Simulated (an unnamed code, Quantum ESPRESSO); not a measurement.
# Mode couplings of HfMo in the B2 ordering in a second program

Aim: mode couplings and λ of HfMo in the B2 ordering by double-delta sums in Quantum ESPRESSO.

Main program and level: the unnamed code and Quantum ESPRESSO 7.5; DFT PBE, scalar-relativistic, plane waves, PAW, in the first sound run; inputs show where later runs differ.

The structure was built from a prototype and need not be the compound's stable phase.

## Step 1: Starting point

It takes space group Pm-3m (No. 221, cubic). Conventional cell: a = 3.364 Å, b = 3.364 Å, c = 3.364 Å, α = 90.00°, β = 90.00°, γ = 90.00°. Hf has 8 Mo at 2.91 Å nearest. Mo has 8 Hf at 2.91 Å nearest. Farther neighbours are not listed.

## Step 2: Relaxation

The structure is brought to rest under this functional.

Contents of input.yaml:

```yaml
crystal:
  lattice:
    - [3.36418, 0.0, 0.0]
    - [0.0, 3.36418, 0.0]
    - [0.0, 0.0, 3.36418]
  atoms:
    - { symbol: Hf, position: [0.0, 0.0, 0.0] }
    - { symbol: Mo, position: [0.5, 0.5, 0.5] }
kpoints:
  mp_grid: { grid: [10, 10, 10] }
hamiltonian:
  xc: pbe
scf:
  occupations: { method: gaussian, width: 0.1 }
output:
  forces: true
  stress: true
  eigenvalues: true
relax:
  adjacent_minimum: "off"
  f_tol: 0.005
  max_steps: 80
  cell: { stress_tol: 0.05 }
```

Run with:

```
dft run input.yaml --threads 4 --pin off --max-ram 8192MiB --backend cpu --events-out ev --progress --plain --runs-dir out
```

Numbers of over 12 decimals in the logs are rounded to 6 here.

Log:

```text
[the first part of the log is left out]
  E_hartree    = 2681.458991
  E_xc         = -484.176768
  E_vxc        = -495.983404  (∫ρ·V_xc dr)
  E_paw        = -10130.282899  (= ΣΔE_a)
  E_vpaw       = 1275.707227  (= ΣTr[D̂ρ^β])
  E_aug_tail   = 0.000052  (compensation charges beyond the density's cutoff)
  E_ewald      = -6623.543419
  E_smearing   = -0.018337  (= −TS)
  E_closure    = 0.000000  (closes the sum)
  Σ components = -20677.313044   (vs F -20677.313044, Δ=0.00e0)
--- Forces (eV/Å), atoms counted from 1 ---
  atom   1  Hf    -0.00000000    -0.00000000    -0.00000000
  atom   2  Mo     0.00000000    -0.00000000    -0.00000000
  max |Σ_I F_I| component: 9.73e-30 eV/Å
--- Stress (GPa, compression-positive) ---
       -0.007671      -0.000000      -0.000000
       -0.000000      -0.007671      -0.000000
       -0.000000      -0.000000      -0.007671
  P = ⅓ Tr σ = -0.0077 GPa (-0.077 kbar)
--- Band table (eV; the first three rows and the last of 56) ---
  k-point 0: bands = ["-40.5148", "-39.5959", "-13.6880", "-13.6880", "-13.6880", "-9.0608", "-9.0608", "-9.0608", "9.5413", "9.5413", "9.5413", "9.5528", "9.5528", "9.5528", "9.5594", "13.7202", "16.9288", "16.9288", "20.7936", "20.7936", "20.7936", "24.1364", "24.1364", "27.1252"]
  k-point 1: bands = ["-40.5121", "-39.5968", "-13.7003", "-13.6844", "-13.6844", "-9.0934", "-9.0628", "-9.0628", "9.5394", "9.5422", "9.5422", "9.5494", "9.5532", "9.5532", "9.5582", "13.9300", "17.0388", "17.0897", "20.7627", "20.7627", "20.8717", "23.8298", "24.2328", "26.1871"]
  k-point 2: bands = ["-40.5050", "-39.5990", "-13.7324", "-13.6748", "-13.6748", "-9.1780", "-9.0682", "-9.0682", "9.5345", "9.5408", "9.5435", "9.5435", "9.5551", "9.5556", "9.5556", "14.5299", "17.3638", "17.5051", "20.6982", "20.6982", "21.0944", "23.0371", "24.4481", "24.8638"]
  k-point 55: bands = ["-40.4635", "-39.5844", "-13.7881", "-13.7881", "-13.7881", "-9.3386", "-9.3386", "-9.3386", "9.5378", "9.5378", "9.5378", "9.5405", "9.5637", "9.5637", "9.5637", "19.0263", "19.0263", "19.0263", "19.8260", "19.8260", "19.8260", "23.1868", "23.1868", "27.1440"]
--- Relaxed structure (4 steps of the walk, 3 accepted, 1 SCFs on fresh bases) ---
  F+E_penalty+E_count = -20677.31304367 eV   max|allowed force component| = 4.602e-30 eV/Å   (the final SCF, on the basis selected at the relaxed cell)
  cell:  # Å, volume = 36.7264 Å³
    - [3.323987, 0, 0]
    - [0, 3.323987, 0]
    - [0, 0, 3.323987]
  atoms:
    - { symbol: Hf, position: [0, 0, 0] }
    - { symbol: Mo, position: [0.5, 0.5, 0.5] }
```

Elapsed: 5.4 s, on 4 threads of Arm Neoverse V1, shared host; peak memory 0.38 GiB; 19 s of CPU time.

The steps of the relaxation:

| step | energy less that of the first step (eV) | largest force component (eV/Å) | pressure (GPa) | volume (Å³) |
| --- | --- | --- | --- | --- |
| 1 | 0.0000 | 0.0000 | -5.40 | 38.07 |
| 2 | 0.1108 | 0.0000 | 15.86 | 33.79 |
| 3 | -0.0235 | 0.0000 | -0.71 | 36.89 |
| 4 | -0.0239 | 0.0000 | -0.01 | 36.73 |
| 5 | -0.0235 | 0.0000 | -0.01 | 36.73 |

The log counts 1 steps on a newly chosen plane-wave basis, not all of them marked here; energy and pressure can jump at such steps. Relaxation step 2 was tried and not accepted.

```csv
"conventional cell, symmetrised",before,after,change
a (Å),3.364,3.324,-1.2 %
b (Å),3.364,3.324,-1.2 %
c (Å),3.364,3.324,-1.2 %
volume (Å³/atom),19.04,18.36,-3.5 %
```

The relaxed structure:

```xyz
2
Lattice="3.3240 0.0000 0.0000 0.0000 3.3240 0.0000 0.0000 0.0000 3.3240" Properties=species:S:1:pos:R:3 pbc="T T T"
Hf    0.0000    0.0000    0.0000
Mo    1.6620    1.6620    1.6620
```

Numbers from this step:

| Property | Result |
| --- | --- |
| pressure | -0.007671 GPa |
| volume per atom | 18.36 Å³ |
| metallic on mesh | yes |
| gap on the k-mesh | 0 eV |

The largest force is now zero by symmetry and the largest stress component 0.0077 GPa.

## Step 3: Ground state with pw.x

ph.x needs a tightly converged ground state on the same k mesh; the cell is that of the step before.

This step: DFT PBE, scalar-relativistic, plane waves, GBRV ultrasoft pseudopotentials (Quantum ESPRESSO 7.5).

Contents of pw.in:

```
&control
   calculation = 'scf'
   prefix = 'x'
   outdir = './tmp'
   pseudo_dir = './pseudo'
   tprnfor = .true.
   tstress = .true.
/
&system
   ibrav = 1
   celldm(1) = 6.28142559
   nat = 2
   ntyp = 2
   ecutwfc = 45.0
   ecutrho = 360.0
   occupations = 'smearing'
   smearing = 'fd'
   degauss = 0.00734986
   nbnd = 23
/
&electrons
   conv_thr = 1.0d-11
   mixing_beta = 0.5
/
ATOMIC_SPECIES
 Hf    178.4900  Hf.upf
 Mo     95.9500  Mo.upf
ATOMIC_POSITIONS crystal
 Hf     0.000000000   0.000000000   0.000000000
 Mo     0.500000000   0.500000000   0.500000000
K_POINTS automatic
 6 6 6 0 0 0
```

Run with:

```
OMP_NUM_THREADS=1 mpirun -n 4 pw.x -nk 4 -in pw.in > pw.x.log
```

Log:

```text
Program PWSCF v.7.5

     This program is part of the open-source Quantum ESPRESSO suite
     for quantum simulation of materials; please cite
         "P. Giannozzi et al., J. Phys.:Condens. Matter 21 395502 (2009);
         "P. Giannozzi et al., J. Phys.:Condens. Matter 29 465901 (2017);
         "P. Giannozzi et al., J. Chem. Phys. 152 154105 (2020);
     in publications or presentations arising from this work. More details at

     G-vector sticks info
     --------------------
     sticks:   dense  smooth     PW     G-vecs:    dense   smooth      PW
     Sum        1117     561    177                28425    10059    1839

     Using Slab Decomposition

     bravais-lattice index     =            1
     lattice parameter (alat)  =       6.2814  a.u.
     unit-cell volume          =     247.8419 (a.u.)^3
     number of atoms/cell      =            2
     number of atomic types    =            2
     number of electrons       =        26.00
     number of Kohn-Sham states=           23
     kinetic-energy cutoff     =      45.0000  Ry
     charge density cutoff     =     360.0000  Ry
     scf convergence threshold =      1.0E-11
     mixing beta               =       0.5000
     number of iterations used =            8  plain     mixing
     Exchange-correlation= SLA  PW   PBE  PBE
                           (   1   4   3   4   0   0   0)

     celldm(1)=   6.281426  celldm(2)=   0.000000  celldm(3)=   0.000000
     celldm(4)=   0.000000  celldm(5)=   0.000000  celldm(6)=   0.000000

     crystal axes: (cart. coord. in units of alat)
               a(1) = (   1.000000   0.000000   0.000000 )
               a(2) = (   0.000000   1.000000   0.000000 )
               a(3) = (   0.000000   0.000000   1.000000 )

     reciprocal axes: (cart. coord. in units 2 pi/alat)
               b(1) = (  1.000000  0.000000  0.000000 )
               b(2) = (  0.000000  1.000000  0.000000 )
               b(3) = (  0.000000  0.000000  1.000000 )

     PseudoPot. # 1 for Hf read from file:
     ./pseudo/Hf.upf
     Pseudo is Ultrasoft + core correction, Zval = 12.0
     Using radial grid of  921 points,  8 beta functions with:
                l(1) =   0
                l(2) =   0
                l(3) =   0
                l(4) =   1
                l(5) =   1
                l(6) =   2
                l(7) =   2
                l(8) =   3
     Q(r) pseudized with  6 coefficients,  rinner =    1.200   1.200   1.200
                                                       1.200   1.200   1.200
                                                       1.200

     PseudoPot. # 2 for Mo read from file:
     ./pseudo/Mo.upf
     Pseudo is Ultrasoft + core correction, Zval = 14.0
     Using radial grid of  889 points,  6 beta functions with:
                l(1) =   0
                l(2) =   0
                l(3) =   1
                l(4) =   1
                l(5) =   2
                l(6) =   2
     Q(r) pseudized with  6 coefficients,  rinner =    1.000   1.000   1.000
                                                       1.000   1.000

     atomic species   valence    mass     pseudopotential
     Hf               12.00   178.49000     Hf( 1.00)
     Mo               14.00    95.95000     Mo( 1.00)

     48 Sym. Ops., with inversion, found

   Cartesian axes

     site n.     atom                  positions (alat units)
         1        Hf     tau(   1) = (   0.0000000   0.0000000   0.0000000  )
         2        Mo     tau(   2) = (   0.5000000   0.5000000   0.5000000  )

     number of k points=    20  Fermi-Dirac smearing, width (Ry)=  0.0073
                       cart. coord. in units 2pi/alat
        k(    1) = (   0.0000000   0.0000000   0.0000000), wk =   0.0092593
        k(    2) = (   0.0000000   0.0000000   0.1666667), wk =   0.0555556
        k(    3) = (   0.0000000   0.0000000   0.3333333), wk =   0.0555556
        k(    4) = (   0.0000000   0.0000000  -0.5000000), wk =   0.0277778
        k(    5) = (   0.0000000   0.1666667   0.1666667), wk =   0.1111111
        k(    6) = (   0.0000000   0.1666667   0.3333333), wk =   0.2222222
        k(    7) = (   0.0000000   0.1666667  -0.5000000), wk =   0.1111111
        k(    8) = (   0.0000000   0.3333333   0.3333333), wk =   0.1111111
        k(    9) = (   0.0000000   0.3333333  -0.5000000), wk =   0.1111111
        k(   10) = (   0.0000000  -0.5000000  -0.5000000), wk =   0.0277778
        k(   11) = (   0.1666667   0.1666667   0.1666667), wk =   0.0740741
        k(   12) = (   0.1666667   0.1666667   0.3333333), wk =   0.2222222
        k(   13) = (   0.1666667   0.1666667  -0.5000000), wk =   0.1111111
        k(   14) = (   0.1666667   0.3333333   0.3333333), wk =   0.2222222
        k(   15) = (   0.1666667   0.3333333  -0.5000000), wk =   0.2222222
        k(   16) = (   0.1666667  -0.5000000  -0.5000000), wk =   0.0555556
        k(   17) = (   0.3333333   0.3333333   0.3333333), wk =   0.0740741
        k(   18) = (   0.3333333   0.3333333  -0.5000000), wk =   0.1111111
        k(   19) = (   0.3333333  -0.5000000  -0.5000000), wk =   0.0555556
        k(   20) = (  -0.5000000  -0.5000000  -0.5000000), wk =   0.0092593

     Dense  grid:    28425 G-vectors     FFT dimensions: (  40,  40,  40)

     Smooth grid:    10059 G-vectors     FFT dimensions: (  27,  27,  27)

     Check: negative core charge=   -0.000002

     Initial potential from superposition of free atoms

     starting charge      23.9989, renormalised to      26.0000

     negative rho (up, down):  1.174E-01 0.000E+00
     Starting wfcs are   26 randomized atomic wfcs

     Self-consistent Calculation

     iteration #  1     ecut=    45.00 Ry     beta= 0.50
     Davidson diagonalization with overlap
     ethr =  1.00E-02,  avg # of iterations =  4.4

     negative rho (up, down):  1.123E-01 0.000E+00

     total energy              =    -297.99436854 Ry
     estimated scf accuracy    <       1.64196661 Ry

     iteration #  2     ecut=    45.00 Ry     beta= 0.50
     Davidson diagonalization with overlap
     ethr =  6.32E-03,  avg # of iterations =  2.0

     negative rho (up, down):  1.125E-01 0.000E+00

     total energy              =    -298.05789871 Ry
     estimated scf accuracy    <       0.89332892 Ry

     iteration #  3     ecut=    45.00 Ry     beta= 0.50
     Davidson diagonalization with overlap
     ethr =  3.44E-03,  avg # of iterations =  1.4

     negative rho (up, down):  1.128E-01 0.000E+00

     total energy              =    -298.25047933 Ry
     estimated scf accuracy    <       0.35942634 Ry

[...]
negative rho (up, down):  1.144E-01 0.000E+00

     total energy              =    -298.30278639 Ry
     estimated scf accuracy    <       0.00000217 Ry

     iteration #  8     ecut=    45.00 Ry     beta= 0.50
     Davidson diagonalization with overlap
     ethr =  8.36E-09,  avg # of iterations =  1.6

     negative rho (up, down):  1.144E-01 0.000E+00

     total energy              =    -298.30278628 Ry
     estimated scf accuracy    <       0.00000050 Ry

     iteration #  9     ecut=    45.00 Ry     beta= 0.50
     Davidson diagonalization with overlap
     ethr =  1.91E-09,  avg # of iterations =  2.0

     negative rho (up, down):  1.144E-01 0.000E+00

     total energy              =    -298.30278639 Ry
     estimated scf accuracy    <       0.00000003 Ry

     iteration # 10     ecut=    45.00 Ry     beta= 0.50
     Davidson diagonalization with overlap
     ethr =  1.21E-10,  avg # of iterations =  1.5

     negative rho (up, down):  1.144E-01 0.000E+00

     total energy              =    -298.30278639 Ry
     estimated scf accuracy    <          3.0E-10 Ry

     iteration # 11     ecut=    45.00 Ry     beta= 0.50
     Davidson diagonalization with overlap
     ethr =  1.14E-12,  avg # of iterations =  3.4

     negative rho (up, down):  1.144E-01 0.000E+00

     total energy              =    -298.30278639 Ry
     estimated scf accuracy    <          5.4E-10 Ry

     iteration # 12     ecut=    45.00 Ry     beta= 0.50
     Davidson diagonalization with overlap
     ethr =  1.14E-12,  avg # of iterations =  1.4

     negative rho (up, down):  1.144E-01 0.000E+00

     total energy              =    -298.30278639 Ry
     estimated scf accuracy    <          1.3E-11 Ry

     iteration # 13     ecut=    45.00 Ry     beta= 0.50
     Davidson diagonalization with overlap
     ethr =  1.00E-13,  avg # of iterations =  1.9

     negative rho (up, down):  1.144E-01 0.000E+00

     End of self-consistent calculation

          k = 0.0000 0.0000 0.0000 (  1237 PWs)   bands (ev):

   -43.4764 -42.6182 -16.7094 -16.7094 -16.7094 -12.0258 -12.0258 -12.0258
    10.7031  13.9211  13.9211  17.7932  17.7932  17.7932  21.1424  21.1424
    24.1459  24.1459  24.1459  26.2517  26.2517  26.2517  32.1055

          k = 0.0000 0.0000 0.1667 (  1273 PWs)   bands (ev):

   -43.4690 -42.6208 -16.7419 -16.7002 -16.7002 -12.1113 -12.0312 -12.0312
    11.2736  14.2190  14.3396  17.7135  17.7135  18.0000  20.3380  21.3805
    22.2912  22.2912  23.6727  24.8983  28.7116  28.7116  32.7453

          k = 0.0000 0.0000 0.3333 (  1246 PWs)   bands (ev):

   -43.4540 -42.6261 -16.8055 -16.6813 -16.6813 -12.2779 -12.0417 -12.0417
    12.7596  15.0322  15.0663  17.6396  17.6396  18.5182  18.6461  20.4703
    20.4703  21.3455  22.6693  23.6644  32.2817  32.2817  33.2923

          k = 0.0000 0.0000-0.5000 (  1238 PWs)   bands (ev):

   -43.4463 -42.6289 -16.8371 -16.6718 -16.6718 -12.3596 -12.0471 -12.0471
    14.2570  14.6840  15.9382  17.4103  17.6701  17.6701  18.8741  19.7431
    19.7431  20.8846  22.0900  23.9335  32.0454  32.0839  34.9672

          k = 0.0000 0.1667 0.1667 (  1269 PWs)   bands (ev):

   -43.4627 -42.6221 -16.7509 -16.7236 -16.6921 -12.1329 -12.0816 -12.0333
    11.7817  14.4895  14.7391  17.2556  17.4890  18.3849  20.4943  20.9156
    21.1477  21.2350  24.1885  26.0474  27.8939  29.5888  32.6227

          k = 0.0000 0.1667 0.3333 (  1263 PWs)   bands (ev):

   -43.4499 -42.6248 -16.8128 -16.7263 -16.6760 -12.2597 -12.0957 -12.0374
    13.0426  14.9148  15.6110  16.9890  17.2044  18.0516  19.4600  20.0181
    20.9930  21.4859  23.6002  24.4819  29.9069  32.2098  32.5446

          k = 0.0000 0.1667-0.5000 (  1262 PWs)   bands (ev):

   -43.4435 -42.6263 -16.8467 -16.7244 -16.6678 -12.3282 -12.0962 -12.0395
    14.1889  14.6219  16.1671  17.0056  17.1062  17.4751  19.1287  19.8792
    21.1831  21.5252  22.8316  24.0660  30.4644  31.5916  32.9269

          k = 0.0000 0.3333 0.3333 (  1276 PWs)   bands (ev):

   -43.4418 -42.6223 -16.8347 -16.8076 -16.6651 -12.2375 -12.1873 -12.0286
    13.4866  14.4722  16.3391  16.9306  16.9613  17.5142  19.6985  20.8822
    21.1958  22.4115  24.4284  24.7894  28.6121  30.9462  31.5949

          k = 0.0000 0.3333-0.5000 (  1264 PWs)   bands (ev):

[...]
21.1843  23.5936  24.0456  24.1504  28.5737  30.2911  31.4145

          k = 0.0000-0.5000-0.5000 (  1260 PWs)   bands (ev):

[...]
21.7401  23.9675  24.5923  24.5923  27.9830  29.2906  29.2906

          k = 0.1667 0.1667 0.1667 (  1274 PWs)   bands (ev):

[...]
20.9002  22.4098  22.4098  27.8715  28.3846  28.3846  33.2091

          k = 0.1667 0.1667 0.3333 (  1265 PWs)   bands (ev):

[...]
21.0376  21.7486  22.8416  26.1128  29.0111  31.3686  32.4354

          k = 0.1667 0.1667-0.5000 (  1280 PWs)   bands (ev):

[...]
20.5459  23.0096  23.1433  24.5569  29.7507  31.2078  32.4752

          k = 0.1667 0.3333 0.3333 (  1259 PWs)   bands (ev):

[...]
21.2003  23.0250  23.2751  26.8853  27.9953  31.0989  31.4515

          k = 0.1667 0.3333-0.5000 (  1254 PWs)   bands (ev):

[...]
21.2966  23.5685  24.6957  25.4346  28.2646  30.0324  30.8224

          k = 0.1667-0.5000-0.5000 (  1256 PWs)   bands (ev):

[...]
22.1023  24.0170  25.5250  25.5250  27.3808  29.2636  29.9996

          k = 0.3333 0.3333 0.3333 (  1253 PWs)   bands (ev):

   -43.4324 -42.6155 -16.8023 -16.7907 -16.7907 -12.2272 -12.2272 -12.2055
    15.0461  15.7162  16.0156  16.0156  16.5872  16.5872  20.7199  20.7199
    22.5482  22.5482  24.6942  27.4168  29.0827  29.0827  29.7985

          k = 0.3333 0.3333-0.5000 (  1266 PWs)   bands (ev):

   -43.4292 -42.6132 -16.8370 -16.7956 -16.7759 -12.2818 -12.2408 -12.2050
    15.0466  15.4998  15.9967  16.3710  16.6491  17.3043  20.3153  20.5508
    22.4957  23.6387  26.3027  26.3773  27.9843  28.0560  30.4699

          k = 0.3333-0.5000-0.5000 (  1280 PWs)   bands (ev):

   -43.4264 -42.6107 -16.8272 -16.8272 -16.7720 -12.2872 -12.2872 -12.2337
    15.2882  15.8014  15.8739  15.8739  17.4691  17.4691  20.1525  20.3902
    23.1682  24.1185  26.2204  26.8587  27.3157  27.3157  30.5380

          k =-0.5000-0.5000-0.5000 (  1328 PWs)   bands (ev):

   -43.4237 -42.6082 -16.8106 -16.8106 -16.8106 -12.3044 -12.3044 -12.3044
    16.0159  16.0159  16.0159  16.8235  16.8235  16.8235  20.1781  20.1781
    24.1704  24.1704  25.6775  25.7358  28.4427  28.4427  28.4427

     the Fermi energy is    17.3974 ev

!    total energy              =    -298.30278639 Ry
     estimated scf accuracy    <          3.9E-13 Ry
     smearing contrib. (-TS)   =      -0.00764244 Ry
     internal energy E=F+TS    =    -298.29514395 Ry

     The total energy is F=E-TS. E is the sum of the following terms:
     one-electron contribution =     -39.53035150 Ry
     hartree contribution      =      32.87293516 Ry
     xc contribution           =     -95.16455264 Ry
     ewald contribution        =    -196.47317496 Ry

     convergence has been achieved in  13 iterations

     negative rho (up, down):  1.144E-01 0.000E+00

     Forces acting on atoms (cartesian axes, Ry/au):

     atom    1 type  1   force =     0.00000000    0.00000000    0.00000000
     atom    2 type  2   force =     0.00000000    0.00000000    0.00000000

     Total force =     0.000000     Total SCF correction =     0.000000

     Computing stress (Cartesian axis) and pressure

     negative rho (up, down):  1.144E-01 0.000E+00
          total   stress  (Ry/bohr**3)                   (kbar)     P=       -1.57
  -0.00001068   0.00000000   0.00000000           -1.57        0.00        0.00
   0.00000000  -0.00001068   0.00000000            0.00       -1.57        0.00
   0.00000000   0.00000000  -0.00001068            0.00        0.00       -1.57

     Writing all to output data dir ./tmp/x.save/ :
     XML data file, charge density, pseudopotentials, collected wavefunctions

   JOB DONE.
```

Hardware: 4 MPI ranks.

This step gave:

```yaml
pressure: -0.157 GPa
```

With these potentials, mesh and smearing the cell is at -0.16 GPa.

[end of part 1 of 7]

[Logs are printed without paths, hosts, clocks, repeated set-up lines and the standing remarks that a program may print on its own settings, such as how far it seeks lower states.]

[Hosts, paths, dates, database ids (printed as entryN), source tags and the programs' standing remarks are cut or masked in the printed files.]
